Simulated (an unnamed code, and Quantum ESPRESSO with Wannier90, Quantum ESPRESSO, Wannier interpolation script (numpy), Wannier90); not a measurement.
# Do two codes agree on the Hall response of 2H NiF2 monolayer?

Aim: run one cell of 2H NiF2 monolayer through two programs and see how far the Hall conductivities agree, and at what cost.

Calculated with the unnamed code, and Quantum ESPRESSO with Wannier90; PBE, plane waves, spinors with spin–orbit coupling; Wannier interpolation.

### Step 1. Set-up

The cell holds 3 atoms: 1 Ni and 2 F. Its edges and angles: a = 2.306 Å, b = 2.306 Å, c = 15.340 Å, α = 90.0°, β = 90.0°, γ = 120.0°. own sheet built from covalent radii, 13 A of vacuum; start for a relaxation. Vacuum lies along c.

 

### Step 2. Coarse relaxation

The built sheet is only a guess, so atoms and in-plane cell are relaxed first, cheaply: no spin–orbit coupling and a coarse mesh. The height of the cell is held.

The input, input.yaml:

```yaml
crystal:
  lattice:
    - [2.30594, 0.0, 0.0]
    - [-1.15297, 1.997003, 0.0]
    - [0.0, 0.0, 15.34]
  atoms:
    - { symbol: Ni, position: [0.0, 0.0, 0.5], spin: 2.0 }
    - { symbol: F, position: [0.33333333, 0.66666667, 0.57641072] }
    - { symbol: F, position: [0.33333333, 0.66666667, 0.42358928] }
magnetization:
  spin_polarized: true
kpoints:
  mp_grid: { grid: [8, 8, 1] }
scf:
  occupations: { method: fermi_dirac, width: 0.05 }
  max_iter: 100
hamiltonian:
  xc: pbe
relax:
  adjacent_minimum: "off"
  f_tol: 0.05
  max_steps: 40
  cell: { fix: [c, alpha, beta] }
```

Command:

```sh
> dft run input.yaml --threads 4 --pin off --max-ram 10240MiB --backend cpu --events-out ev --progress --plain --runs-dir out
```

Numbers of over 12 decimals in the logs are rounded to 6 here.

Log:

```text
Engine: dft, aarch64-unknown-linux-gnu
Pseudopotentials: kind: paw
Pseudopotential: Ni, paw, valence charge 18, recommended cutoff 420 eV (normal), Ni.paw
Pseudopotential: F, paw, valence charge 7, recommended cutoff 420 eV (normal), F.paw
Functional definition: PBE
  parameter kappa = 0.804
  parameter beta = 0.066725
[...]
cell:  # Å, volume = 112.0213 Å³
    - [2.903837, 0, 0.0]
    - [-1.451919, 2.514797, 0.0]
    - [0.0, 0.0, 15.34]
  atoms:
    - { symbol: Ni, position: [3.700743442989875e-17, 3.28954968574308e-17, 0.5] }
    - { symbol: F, position: [0.333333, 0.666667, 0.579439] }
    - { symbol: F, position: [0.333333, 0.666667, 0.420561] }
[key lines of the parts left out:]
SCF converged after 8 iterations
Magnetization: 2.0000 μB (17.0000 up, 15.0000 down)
Free energy (F): -7454.662280 eV
Fermi energy:    -3.121554 eV
P = ⅓ Tr σ = 0.0051 GPa (0.051 kbar)
```

Elapsed: 26 s, on 4 threads of Arm Neoverse V1, shared host; peak memory 0.43 GiB; 79 s of CPU time.

Step by step:

```
step  energy less that of the first step (eV)  largest force component (eV/Å)  pressure (GPa)  volume (Å³)
   1                                   0.0000                          7.9747           50.38        70.64
   2                                  -2.3900                          4.2150           27.17        77.69
   3                                  -3.6592                          1.5673           11.15        85.08
   4                                  -4.0292                          0.3461            1.11        92.59
   5                                  -4.0382                          0.0910           -0.58        93.74
   6                                  -4.0390                          0.0064           -0.72        93.63
  7*                                  -4.4476                          0.0456            4.86        93.63
   8                                  -4.6860                          0.0908            1.89       101.94
   9                                  -4.7228                          0.0752           -0.13       109.31
  10                                  -4.7266                          0.0008           -0.04       108.58
 11*                                  -4.8008                          0.0043            0.69       108.58
  12                                  -4.8064                          0.0121            0.27       110.69
  13                                  -4.8057                          0.0089            0.01       111.79
 14*                                  -4.8119                          0.0093            0.03       111.79
  15                                  -4.8117                          0.0015            0.00       112.02
 16*                                  -4.8119                          0.0015            0.01       112.02
```

Relaxation steps marked * repeat the geometry before them on a plane-wave basis chosen anew for their cell, so energy and pressure can jump there.

Forces are held to the 12 operations that the run works with; a distortion that breaks them can't arise in this run.

```
cell as run  before  after   change
      a (Å)   2.306  2.904  +25.9 %
      b (Å)   2.306  2.904  +25.9 %
```

The atoms that moved most (Å, along periodic axes as changes of fractional coordinates times the final cell, across vacuum about the mean position):

```
atom     dx     dy      dz  length
  F3  0.000  0.000  -0.046   0.046
  F2  0.000  0.000   0.046   0.046
```

Final coordinates:

```cif
data_structure
_symmetry_space_group_name_H-M 'P 1'
_symmetry_Int_Tables_number 1
_cell_length_a 2.9038
_cell_length_b 2.9038
_cell_length_c 15.3400
_cell_angle_alpha 90.000
_cell_angle_beta 90.000
_cell_angle_gamma 120.000
_cell_volume 112.02
loop_
_atom_site_label
_atom_site_type_symbol
_atom_site_fract_x
_atom_site_fract_y
_atom_site_fract_z
_atom_site_occupancy
Ni1 Ni 0.00000 0.00000 0.50000 1
F2 F 0.33333 0.66667 0.57944 1
F3 F 0.33333 0.66667 0.42056 1
```

### Step 3. Relaxation

A finer mesh and a tighter force limit finish the relaxation; a new start also renews the basis for the changed cell.

input.yaml, the sections that differ from step 2:

```yaml
crystal:
  lattice:
    - [2.9038374479, 0.0, 0.0]
    - [-1.4519187239, 2.5147969983, 0.0]
    - [0.0, 0.0, 15.34]
  atoms:
    - { symbol: Ni, position: [0.0, 0.0, 0.5], spin: 2.0 }
    - { symbol: F, position: [0.3333333333, 0.6666666667, 0.5794388305] }
    - { symbol: F, position: [0.3333333333, 0.6666666667, 0.4205611695] }
kpoints:
  mp_grid: { grid: [9, 9, 1] }
relax:
  adjacent_minimum: "off"
  f_tol: 0.01
  max_steps: 60
  cell: { fix: [c, alpha, beta] }
# magnetization, scf, hamiltonian: as in step 2
```

Log:

```text
[...]
Crystal: 3 atoms, lattice volume = 112.021 Å³
Basis set: ecut = 420 eV, 2163 PW (Γ), exchange–correlation on 40×40×216 points (8 copies of the dense FFT grid, shifted against one another)
Bands: 21, of which v1, the nominal top of the filled ones, is band 16 counted from 1 (15 counted from 0)
Symmetry: 12 space group operations
[...]
--- Relaxed structure (1 steps of the walk, 1 accepted, 1 SCFs on fresh bases) ---
[...]
cell:  # Å, volume = 112.0213 Å³
    - [2.903837, -2.886742240875212e-11, 0.0]
    - [-1.451919, 2.514797, 0.0]
    - [0.0, 0.0, 15.34]
  atoms:
    - { symbol: Ni, position: [0.0, -2.8783559898885975e-17, 0.5] }
    - { symbol: F, position: [0.333333, 0.666667, 0.5794388305] }
    - { symbol: F, position: [0.333333, 0.666667, 0.4205611695] }
[key lines of the parts left out:]
SCF converged after 7 iterations
Magnetization: 2.0000 μB (17.0000 up, 15.0000 down)
Free energy (F): -7454.662438 eV
Fermi energy:    -3.121636 eV
P = ⅓ Tr σ = 0.0053 GPa (0.053 kbar)
```

Elapsed: 4.6 s, on 4 threads; peak memory 0.43 GiB; 15 s of CPU time.

Little changed from the start: no atom moved by 0.005 Å and no cell edge by 0.1 %.

The relaxations use PAW potentials, the runs below norm-conserving ones.

### Step 4. Self-consistent run, the unnamed code

Without spin–orbit coupling the anomalous Hall conductivity of a collinear magnet vanishes, so the run uses two-component states. It also sets the energy scale for the windows of the Wannier step. With the coupling on, the direction of the moments lowers the symmetry and decides which components may be finite. A path through the zone is solved too, as a test for the model.

Starting order: parallel moments, majority spin along (0.00, 0.00, 1.00).

The input, input.yaml:

```yaml
crystal:
  lattice:
    - [2.9038374479, 0.0, 0.0]
    - [-1.4519187239, 2.5147969983, 0.0]
    - [0.0, 0.0, 15.34]
  atoms:
    - { symbol: Ni, position: [0.0, 0.0, 0.5], spin: 2.0, spin_axis: [0.0, 0.0, 1.0] }
    - { symbol: F, position: [0.3333333333, 0.6666666667, 0.5794388305] }
    - { symbol: F, position: [0.3333333333, 0.6666666667, 0.4205611695] }
kpoints:
  mp_grid: { grid: [8, 8, 1] }
  band_path:
    path:
      - [0.0, 0.0, 0.0]
      - [0.5, 0.0, 0.0]
      - [0.3333333333, 0.3333333333, 0.0]
      - [0.0, 0.0, 0.0]
    npoints: 15
scf:
  occupations: { method: fermi_dirac, width: 0.05 }
  n_extra_bands: 6
  max_iter: 120
hamiltonian:
  xc: pbe
  pseudopotentials: { kind: nc_fr }
magnetization:
  noncollinear: true
  spin_orbit: true
basis:
  ecutwfc: 1070.0
output:
  write_bands: true
  eigenvalues: true
checkpoint:
  write: ck
```

Log:

```text
Warning: basis.ecutwfc = 1070 eV is below the records' recommended 1333.357926 eV, and the density's cutoff is lower with it unless basis.ecutrho_ratio is high enough to keep the records' density cutoff: compare with a run at a higher cutoff
[...]
Crystal: 3 atoms, lattice volume = 112.021 Å³
Basis set: ecut = 1070 eV, 8943 PW (Γ)
[...]
k-point 0: bands = [... 28 lower, -4.5121, -4.3813, -3.4499, -3.3119, -3.0681, -2.9745, -0.7461, -0.5169, ... 2 higher]
  k-point 1: bands = [... 28 lower, -4.5544, -4.4213, -3.4738, -3.3337, -3.0807, -2.9177, -0.1622, 0.0820, ... 2 higher]
  k-point 2: bands = [... 28 lower, -4.6513, -4.5105, -3.5339, -3.3732, -3.0408, -2.7298, 1.1800, 1.4506, ... 2 higher]
  k-point 14: bands = [... 28 lower, -4.6287, -4.2543, -4.1271, -3.1907, -2.8249, -2.4439, 4.6022, 4.7888, ... 2 higher]
[key lines of the parts left out:]
SCF converged after 15 iterations
Magnetization: |M| = 1.9851 μB,  M = (-0.0000, -0.0000, +1.9851) μB
Free energy (F): -5905.986398 eV
Fermi energy:    -3.119404 eV
```

Wall time 51 s (4 threads); peak memory 1.5 GiB; 3.3 min of CPU time.

This step gave:

```
Fermi energy  : -3.119 eV
magnetization : 1.985 μB
```

The run ends ferromagnetic, in the typed pattern.

The cutoff lies under the one recommended for these potentials, to save time; total energies need not be converged at it.

### Step 5. Topological invariants

The run restarts from the converged density, follows the filled states over planes of the zone, and reads parities where the symmetry of the state allows it.

input.yaml, the sections that differ from step 4:

```yaml
kpoints:
  mp_grid: { grid: [8, 8, 1] }
checkpoint:
  read: ck
output:
  topological_invariants: true
# crystal, scf, hamiltonian, magnetization, basis: as in step 4
```

Log:

```text
[...]
Crystal: 3 atoms, lattice volume = 112.021 Å³
Basis set: ecut = 1070 eV, 8943 PW (Γ)
Bands: 38, of which v1, the nominal top of the filled ones, is band 32 counted from 1 (31 counted from 0)
Symmetry: 6 space group operations + 6 with time reversal
[...]
k-points: 15 of 64 (time reversal used)
[...]
smallest direct gap kept (no minimum is searched for): 0.0753 eV, known to 6.4e-3 eV, at k = (0.3346, 0.3346, 0.0000) in reciprocal vectors
  plane       C
  k3 = 0      –   in a cell that reaches it, or an image of one, bands 32 and 33 are not found separated: smallest gap kept 0.0753 eV, known to 6.4e-3 eV, at k = (0.3346, 0.3346, 0.0000) in reciprocal vectors
[key lines of the parts left out:]
Converged-ψ floor refinement (derivative, response, wavefunction or occupation consumer): ⟨swp⟩=7.8  Hψ=1932  notcnv=0
SCF converged after 3 iterations
Magnetization: |M| = 1.9851 μB,  M = (-0.0000, -0.0000, +1.9851) μB
Free energy (F): -5905.986398 eV
Fermi energy:    -3.119511 eV
```

It took 58 s on 4 threads; peak memory 2 GiB; 3.7 min of CPU time.

Planes of the zone:

```
normal   place                         result
    b3  centre  bands touch or are unresolved
```

The lowest 32 bands and the next ones touch, or come too close for this mesh to tell, so no index of the whole zone is read.

### Step 6. Wannier functions

The dense sums are done on a tight-binding model made from this coarse mesh. The frozen window covers the Fermi energy, where the model has to be best; the outer window reaches high to give the trial orbitals states to project on.

Trial orbitals: Ni 4s, Ni 3d, F 2s and F 2p (28 spinor functions). The windows are counted from the Fermi energy of the run before: outer to 13.1 eV above it, frozen to 2.2 eV.

input.yaml, the sections that differ from step 5:

```yaml
checkpoint:
  read: ck
  post_process_only: true
output:
  wannier:
    kmesh: [5, 5, 1]
    projections:
      - { species: Ni, l: s, shell: 4 }
      - { species: Ni, l: d, shell: 3 }
      - { species: F, l: s, shell: 2 }
      - { species: F, l: p, shell: 2 }
    seedname: w
    disentanglement:
      window: [-26.82, 9.99]
      frozen_window: [-26.82, -0.87]
      conv_tol: 1.0e-07
      mix: 1.0
    minimise: true
    conv_tol: 1.0e-05
    max_iter: 1500
    write_tb: true
    ahc: { kmesh: [20, 20, 1], sigma_tolerance_s_per_cm: 25.0 }
# crystal, kpoints, scf, hamiltonian, magnetization, basis: as in step 5
```

Log:

```text
[...]
Crystal: 3 atoms, lattice volume = 112.021 Å³
Basis set: ecut = 1070 eV, 8943 PW (Γ)
Bands: 38, of which v1, the nominal top of the filled ones, is band 32 counted from 1 (31 counted from 0)
Symmetry: 6 space group operations + 6 with time reversal
[...]
k-points: 15 of 64 (time reversal used)
Projection manifold: j_resolved (fully-relativistic pseudo-atomic orbitals)
[...]
WARN: <dir> 362 periodic images of 362 elements of H(R) lie 4.88e-4 to 1.95e-3 Å beyond their element's nearest image, near the 9.77e-4 Å window within which an element is shared among its images; whether they share it moves the interpolated H(k) by 1.7e-2 eV (Frobenius norm, root mean square over the Brillouin zone); at the model's own mesh points H(k) does not change
[key lines of the parts left out:]
Magnetization: |M| = 1.9851 μB,  M = (-0.0000, -0.0000, +1.9851) μB
Free energy (F): -5905.986398 eV
Fermi energy:    -3.119404 eV
```

Wall time 49 s (4 threads); peak memory 1.3 GiB.

This step gave:

```
gauge-invariant spread      : 12.92 Å²
total spread                : 14.57 Å²
line searches of the spread : 62
subspace iterations         : 18
```

The run warns that some states missed the solver's threshold; the test on the path below shows whether that reached the model.

[end of part 1 of 3]

[Logs and program files are shortened in this print: banners, set-up blocks, solver, clock and traceback lines can be left out without a mark of their own.]

[Logs are printed without paths, hosts, clocks, repeated set-up lines and the standing remarks that a program may print on its own settings, such as how far it seeks lower states.]

[Hosts, paths, dates, database ids (printed as entryN), source tags and the programs' standing remarks are cut or masked in the printed files.]

[Where a cell is said to come from a database of computed structures, the database is the Materials Project.]

[Lattice constants of own cells that a recipe calls measured were typed without a cited source.]

[This study's Quantum ESPRESSO runs used version 7.5.]
